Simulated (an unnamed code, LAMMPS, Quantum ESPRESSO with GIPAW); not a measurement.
# 29Si and 17O NMR of a model of silicate glass, part 3 of 3

LAMMPS, the unnamed code and Quantum ESPRESSO with GIPAW; PBEsol.

So far. Step 3 (Field gradients): The largest coupling is 129.6 MHz, on Ba16 (Ba[7]).

## (5) Shieldings

Level of this step: DFT, PBEsol, plane-wave PAW (pslibrary 1.0.0 recipes), scalar-relativistic, GIPAW shieldings (Quantum ESPRESSO with GIPAW).

Linear response to a magnetic field of long wavelength gives the induced current, and from it the shielding tensor of every atom at once.

The input, nmr.in:

```
&inputgipaw
  job = 'nmr'
  prefix = 'x'
  tmp_dir = './tmp/'
  restart_mode = 'from_scratch'
  verbosity = 'low'
  q_gipaw = 0.01
  spline_ps = .true.
  conv_threshold = 1.0d-12
  use_nmr_macroscopic_shape = .false.
  pawproj(1) = .true.
  pawproj(2) = .true.
  pawproj(3) = .true.
/
```

The run is started by

```bash
mpirun -np 4 gipaw.x -in nmr.in > nmr.out
```

The log of the run:

```text
[banner, memory and clock lines left out]
[a note of our patched build left out]

     Parallelizing q-star over 1 images

     IMPORTANT: XC functional enforced from input :
     Exchange-correlation= PBESOL
                           (   1   4  10   8   0   0   0)
     Any further DFT definition will be discarded
     Please, verify this is what you really want

     In Ba.pbesol-spn-kjpaw_psl.1.0.0-gipaw.UPF the largest augmentation function (projectors 4 and 5, L = 2) is 20.3 times
     as large as its charge; the limit is 4.5
     Functions over the limit replaced by smooth ones with the moment of the charge, as in the saved run: 4

     Check: negative core charge=   -0.000003
[...]
projs nearly linearly dependent: l=0  n1,n2= 1, 2  s=  0.99040722
[...]
alpha_pv=     50.1819 eV

     spline_ps is .false., expect some extrapolation errors

     q-space interpolation up to    60.00 Rydberg

     GIPAW job: nmr
     NMR macroscopic correction: no
[...]
Computing the magnetic susceptibility     isolve=0    ethr=  0.1000E-11
     Starting from scratch
     k-point #    1 of     1      pool #  1

     End of magnetic susceptibility calculation

     f-sum rule (1st term):
          -267.3124          0.1324          0.2192
             0.1348       -267.4322          0.1229
             0.2224          0.1182       -267.2542

     f-sum rule (2nd term):
            -1.7651         -0.0020         -0.0051
            -0.0017         -1.7632          0.0024
            -0.0053          0.0018         -1.7523

     f-sum rule (should be  -269.1334):
          -269.0776          0.1304          0.2141
             0.1331       -269.1954          0.1253
             0.2171          0.1201       -269.0065

[... susceptibilities left out ...]
     Contributions to the NMR chemical shifts: -------------------------------

     Macroscopic shape contribution in ppm:                    0.00
             0.0000          0.0000          0.0000
             0.0000          0.0000          0.0000
             0.0000          0.0000          0.0000

     Core contribution in ppm:

     Atom  1  Si  pos: (  0.152198  0.327349  0.654899)  core sigma:         836.91
     Atom  2  Si  pos: (  0.779179  0.984034  0.613251)  core sigma:         836.91
     Atom  3  Si  pos: (  0.549968  0.683163 -0.021101)  core sigma:         836.91
     Atom  4  Si  pos: (  0.632377  0.137695  0.074026)  core sigma:         836.91
     Atom  5  Si  pos: (  0.147492  0.027741  0.409493)  core sigma:         836.91
     Atom  6  Si  pos: (  0.838394  1.285720  0.365635)  core sigma:         836.91
     Atom  7  Si  pos: (  0.205586  0.654954  0.123591)  core sigma:         836.91
     Atom  8  Si  pos: (  0.511412  0.987160  0.889605)  core sigma:         836.91
     Atom  9  Ba  pos: (  0.652502  0.250036  0.788923)  core sigma:        6128.20
     Atom 10  Ba  pos: (  0.898419  0.664413  0.831421)  core sigma:        6128.20
     Atom 11  Ba  pos: (  0.896929  0.562936  0.312966)  core sigma:        6128.20
     Atom 12  Ba  pos: (  0.544304  0.959188  0.278603)  core sigma:        6128.20
     Atom 13  Ba  pos: (  1.053243  1.071144  1.052146)  core sigma:        6128.20
     Atom 14  Ba  pos: (  0.419908  0.428865  0.368119)  core sigma:        6128.20
     Atom 15  Ba  pos: (  0.208706  0.163952  1.023074)  core sigma:        6128.20
     Atom 16  Ba  pos: (  0.199310  0.855798  0.589645)  core sigma:        6128.20
     Atom 17  O   pos: (  0.745235  1.219281  0.192577)  core sigma:         270.50
     Atom 18  O   pos: (  0.717112  0.278149  0.454972)  core sigma:         270.50
     Atom 19  O   pos: (  0.621645  0.537874  0.903346)  core sigma:         270.50
     Atom 20  O   pos: (  0.029842  0.732613  0.060260)  core sigma:         270.50
     Atom 21  O   pos: (  1.032755  1.230093  0.344005)  core sigma:         270.50
[...]
Atom 16  Ba  pos: (  0.199310  0.855798  0.589645)  Total sigma:        4935.00
[...]
Ba     16    anisotropy:   -437.20    eta:    0.4593
[...]
Atom 17  O   pos: (  0.745235  1.219281  0.192577)  Total sigma:         148.80
[...]
O      17    anisotropy:     34.10    eta:    0.8007
[...]
Atom 18  O   pos: (  0.717112  0.278149  0.454972)  Total sigma:          86.36
[...]
O      18    anisotropy:    -46.06    eta:    0.8318
[...]
Atom 19  O   pos: (  0.621645  0.537874  0.903346)  Total sigma:          32.84
[...]
O      19    anisotropy:    -98.95    eta:    0.6155
[...]
Atom 20  O   pos: (  0.029842  0.732613  0.060260)  Total sigma:           4.14
[...]
O      20    anisotropy:   -160.55    eta:    0.2701
[...]
Atom 21  O   pos: (  1.032755  1.230093  0.344005)  Total sigma:         169.99
[...]
O      21    anisotropy:     62.85    eta:    0.2885
[...]
Atom 22  O   pos: (  0.126296  0.521299  0.594234)  Total sigma:          39.19
[...]
O      22    anisotropy:    -50.36    eta:    0.6386
[...]
Atom 23  O   pos: (  0.337515  0.286714  0.722888)  Total sigma:          53.05
[...]
O      23    anisotropy:    -69.85    eta:    0.3516
[...]
Atom 24  O   pos: (  0.343718  0.670064 -0.032480)  Total sigma:         160.43
[...]
O      24    anisotropy:     67.09    eta:    0.3866
[...]
Atom 25  O   pos: (  0.810372  0.185386 -0.003487)  Total sigma:          52.85
[...]
O      25    anisotropy:    123.34    eta:    0.6335
[...]
Atom 26  O   pos: (  0.514762 -0.039993  1.010889)  Total sigma:         173.50
[...]
O      26    anisotropy:     50.20    eta:    0.4063
[...]
Atom 27  O   pos: (  0.128939  0.223896  0.471322)  Total sigma:         152.67
[...]
O      27    anisotropy:     61.84    eta:    0.2281
[...]
Atom 28  O   pos: (  0.566481  0.839346  1.021527)  Total sigma:         142.51
[...]
O      28    anisotropy:     26.18    eta:    0.8629
[...]
Atom 29  O   pos: (  0.341607  1.110180  0.474514)  Total sigma:          27.32
[...]
O      29    anisotropy:   -125.83    eta:    0.3552
[...]
Atom 30  O   pos: (  0.173147  0.457410  0.162143)  Total sigma:          -9.73
[...]
O      30    anisotropy:   -110.69    eta:    0.4567
[...]
Atom 31  O   pos: (  0.280543  0.747771  0.288421)  Total sigma:          51.55
[...]
O      31    anisotropy:     44.34    eta:    0.6119
[...]
Atom 32  O   pos: (  0.207238  0.019015  0.217785)  Total sigma:          79.34
[...]
O      32    anisotropy:    -86.29    eta:    0.2761
[...]
Atom 33  O   pos: (  0.004543  0.280093  0.787296)  Total sigma:          17.63
[...]
O      33    anisotropy:   -170.62    eta:    0.4302
[...]
Atom 34  O   pos: (  0.802845  0.838770  0.477043)  Total sigma:          78.85
[...]
O      34    anisotropy:     58.19    eta:    0.7135
[...]
Atom 35  O   pos: (  0.505145  0.286932  0.101682)  Total sigma:          49.27
[...]
O      35    anisotropy:    -86.43    eta:    0.8429
[...]
Atom 36  O   pos: (  0.598740  0.945726  0.707894)  Total sigma:         169.73
[...]
O      36    anisotropy:     85.79    eta:    0.1511
[...]
Atom 37  O   pos: (  0.615584  0.650859  0.166757)  Total sigma:          51.36
[...]
O      37    anisotropy:     90.92    eta:    0.7205
[...]
Atom 38  O   pos: (  0.928283  0.992743  0.747465)  Total sigma:          37.38
[...]
O      38    anisotropy:    -47.77    eta:    0.7846
[...]
Atom 39  O   pos: (  0.756774  1.167855  0.515230)  Total sigma:         156.69
[...]
O      39    anisotropy:     45.82    eta:    0.1434
[...]
Atom 40  O   pos: (  0.314427  1.007625  0.872166)  Total sigma:          86.48
[...]
O      40    anisotropy:     61.13    eta:    0.3371
[...]
```

This build of gipaw.x prints that it isn't audited and that its numbers are no references by themselves.

The f-sum rule, a check on cutoff and mesh, is missed by at most 0.13 electrons on its diagonal, or 0.003 an atom. Its off-diagonal terms don't vanish on a single k-point.

## (6) NMR parameters atom by atom

A spectrum shows classes of sites and no single atoms, so each atom is labelled by its neighbours.

The shieldings hold no macroscopic shape term. Neighbours count within bond cut-offs, each next neighbour once, also across a shared edge; Qn counts bridges to any network cation, and angles are those at anions between two network cations; modifiers count anions within a fixed reach (Li 2.6, Na and Ca 3.0, Sr 3.2, Ba 3.4, K 3.45 Å to O), and bonds to H stay out of an anion's mean; (×n) marks like atoms. Qn is a tetrahedron with n bridging anions; a number in brackets is a coordination number. C_Q is for 17O and 137Ba.

| atom | surroundings | further | mean bond (Å) | bridge angle (°) | σ_iso (ppm) | span (ppm) | C_Q (MHz) | η_Q |
| --- | --- | --- | --- | --- | --- | --- | --- | --- |
| Si1 | Q1 | next 1 Si | 1.651 | 135 | 398.9 | 80.7 | - | - |
| Si2 | Q2 | next 2 Si | 1.643 | 140 | 401.0 | 94.3 | - | - |
| Si3 | Q2 | next 2 Si | 1.651 | 133 | 406.9 | 121.7 | - | - |
| Si4 | Q2 | next 2 Si | 1.639 | 141 | 401.2 | 139.8 | - | - |
| Si5 | Q2 | next 2 Si | 1.641 | 138 | 408.0 | 107.2 | - | - |
| Si6 | Q3 | next 3 Si | 1.641 | 136 | 409.3 | 95.4 | - | - |
| Si7 | Q1 | next 1 Si | 1.644 | 128 | 393.3 | 51.3 | - | - |
| Si8 | Q3 | next 3 Si | 1.638 | 144 | 415.9 | 90.9 | - | - |
| Ba9 | Ba[8] | - | 2.861 | - | 4941 | 311 | 65.4 | 0.56 |
| Ba10 | Ba[7] | - | 2.832 | - | 4668 | 365 | 67.0 | 0.30 |
| Ba11 | Ba[7] | - | 2.826 | - | 5030 | 365 | -82.7 | 0.21 |
| Ba12 | Ba[8] | - | 2.793 | - | 4889 | 273 | -75.6 | 0.90 |
| Ba13 | Ba[7] | - | 2.771 | - | 4743 | 836 | -62.0 | 0.55 |
| Ba14 | Ba[8] | - | 2.851 | - | 4958 | 369 | 80.7 | 0.39 |
| Ba15 | Ba[7] | - | 2.757 | - | 4947 | 474 | -93.6 | 0.50 |
| Ba16 | Ba[7] | - | 2.834 | - | 4935 | 504 | 129.6 | 0.21 |
| O17 | bridging Si-O-Si | near 2 Ba | 1.674 | 124 | 148.8 | - | -4.44 | 0.60 |
| O18 | non-bridging Si-O | near 3 Ba | 1.601 | - | 86.4 | - | -3.06 | 0.23 |
| O19 | non-bridging Si-O | near 2 Ba | 1.604 | - | 32.8 | - | -3.12 | 0.18 |
| O20 | non-bridging Si-O | near 3 Ba | 1.625 | - | 4.1 | - | -2.51 | 0.40 |
| O21 | bridging Si-O-Si | near 2 Ba | 1.664 | 141 | 170.0 | - | -4.88 | 0.25 |
| O22 | non-bridging Si-O | near 4 Ba | 1.646 | - | 39.2 | - | -2.27 | 0.29 |
| O23 | non-bridging Si-O | near 3 Ba | 1.619 | - | 53.0 | - | -2.53 | 0.78 |
| O24 | bridging Si-O-Si | - | 1.671 | 128 | 160.4 | - | -4.78 | 0.33 |
| O25 | non-bridging Si-O | near 2 Ba | 1.606 | - | 52.8 | - | -2.77 | 0.22 |
| O26 | bridging Si-O-Si | near 2 Ba | 1.665 | 157 | 173.5 | - | -5.46 | 0.28 |
| O27 | bridging Si-O-Si | near 2 Ba | 1.681 | 135 | 152.7 | - | -4.71 | 0.24 |
| O28 | bridging Si-O-Si | near 2 Ba | 1.684 | 138 | 142.5 | - | -5.01 | 0.22 |
| O29 | non-bridging Si-O | near 2 Ba | 1.597 | - | 27.3 | - | -2.62 | 0.19 |
| O30 | non-bridging Si-O | near 3 Ba | 1.638 | - | -9.7 | - | -2.55 | 0.08 |
| O31 | non-bridging Si-O | near 3 Ba | 1.634 | - | 51.6 | - | -2.71 | 0.50 |
| O32 | non-bridging Si-O | near 3 Ba | 1.614 | - | 79.3 | - | -2.51 | 0.17 |
| O33 | non-bridging Si-O | near 3 Ba | 1.638 | - | 17.6 | - | -2.66 | 0.32 |
| O34 | non-bridging Si-O | near 4 Ba | 1.611 | - | 78.8 | - | -2.39 | 0.09 |
| O35 | non-bridging Si-O | near 3 Ba | 1.591 | - | 49.3 | - | -2.44 | 0.70 |
| O36 | bridging Si-O-Si | - | 1.659 | 137 | 169.7 | - | -5.24 | 0.33 |
| O37 | non-bridging Si-O | near 3 Ba | 1.619 | - | 51.4 | - | -3.26 | 0.10 |
| O38 | non-bridging Si-O | near 3 Ba | 1.613 | - | 37.4 | - | -2.81 | 0.10 |
| O39 | bridging Si-O-Si | near 2 Ba | 1.674 | 143 | 156.7 | - | -5.52 | 0.10 |
| O40 | non-bridging Si-O | near 3 Ba | 1.597 | - | 86.5 | - | -2.85 | 0.46 |

Gathered by surroundings (P_Q = |C_Q| (1 + η²/3)^½):

| nucleus | surroundings | atoms | scale | mean (ppm) | range (ppm) | mean P_Q (MHz) |
| --- | --- | --- | --- | --- | --- | --- |
| 29Si | Q1 | 2 | σ_iso | 396.1 | 393.3 to 398.9 | - |
| 29Si | Q2 | 4 | σ_iso | 404.3 | 401.0 to 408.0 | - |
| 29Si | Q3 | 2 | σ_iso | 412.6 | 409.3 to 415.9 | - |
| 17O | non-bridging Si-O | 16 | σ_iso | 46.1 | -9.7 to 86.5 | 2.75 |
| 17O | bridging Si-O-Si | 8 | σ_iso | 159.3 | 142.5 to 173.5 | 5.09 |
| 137Ba | Ba[7] | 5 | σ_iso | 4865 | 4668 to 5030 | 88.89 |
| 137Ba | Ba[8] | 3 | σ_iso | 4930 | 4889 to 4958 | 78.90 |

## (7) Results

| Quantity | Value |
| --- | --- |
| non-bridging anions per network cation | 2.00 |
| 29Si in Q1 | 2 atoms, mean σ_iso 396.1 ppm |
| 29Si in Q2 | 4 atoms, mean σ_iso 404.3 ppm |
| 29Si in Q3 | 2 atoms, mean σ_iso 412.6 ppm |
| 17O, non-bridging Si-O | 16 atoms, mean σ_iso 46.1 ppm, mean P_Q 2.75 MHz |
| 17O, bridging Si-O-Si | 8 atoms, mean σ_iso 159.3 ppm, mean P_Q 5.09 MHz |
| 137Ba, Ba with 7 neighbours | 5 atoms, mean σ_iso 4865 ppm, mean P_Q 88.89 MHz |
| 137Ba, Ba with 8 neighbours | 3 atoms, mean σ_iso 4930 ppm, mean P_Q 78.90 MHz |

What this shows: The 40 atoms fall into 7 classes of surroundings; 29Si covers σ_iso 393.3 to 415.9 ppm over Q1, Q2 and Q3. The mean 29Si shift (read from the shieldings) falls with the number of bridging anions, by 8 ppm per bridge from Q1 to Q3, the order on which Qn assignments rest, though with so few atoms angles weigh in as well. Non-bridging oxygens have smaller couplings than bridging ones (mean P_Q 2.7 against 5.1 MHz), as their bonds to the modifiers are more ionic. The 137Ba classes overlap, and bond length explains only part of their spread (correlation with the shift (read from the shieldings) -0.20 over 8 atoms). The cell shrank by 4.3 % in volume. A cell this small, quenched at 10 K/ps, samples local units but gives no reliable shares of them. Strain and the lack of motion tend to raise the couplings of tetrahedral and modifier sites above measured ones. In tests on four oxide crystals this set-up gave field gradients 4 to 9 % above those of a second PAW code at oxygen, and 6 % below at Al in corundum. Spin-orbit coupling is missing, which matters for the heavy atoms and their light neighbours. Semilocal functionals place the empty d states of Ba too low, which deshields neighbouring O and F too much. The response used a single k-point, (¼, ¼, ¼). In tests on three oxide cells of about 25 atoms that left errors of 1 to 3.5 ppm on Si and Al, under 1 ppm on B, Li and H and 5 to 12 ppm on O (r.m.s., against a shifted 2×2×2 mesh); other nuclei were not tested. Spans missed by up to 10 ppm on Si and Al and by tens of ppm on O, so none are given for anions.

[Banner, clock, file and message-heading lines were taken out of the pw.x and gipaw.x logs.]

[Logs are printed without paths, hosts, clocks, repeated set-up lines and the standing remarks that a program may print on its own settings, such as how far it seeks lower states.]

[Hosts, paths, dates, database ids (printed as entryN), source tags and the programs' standing remarks are cut or masked in the printed files.]

[Where a shifted k mesh is named, it is that of the shielding runs; field gradients and relaxations by the unnamed code can have run on the unshifted mesh.]

[This study's Quantum ESPRESSO runs used a patched development version (8.0dev).]
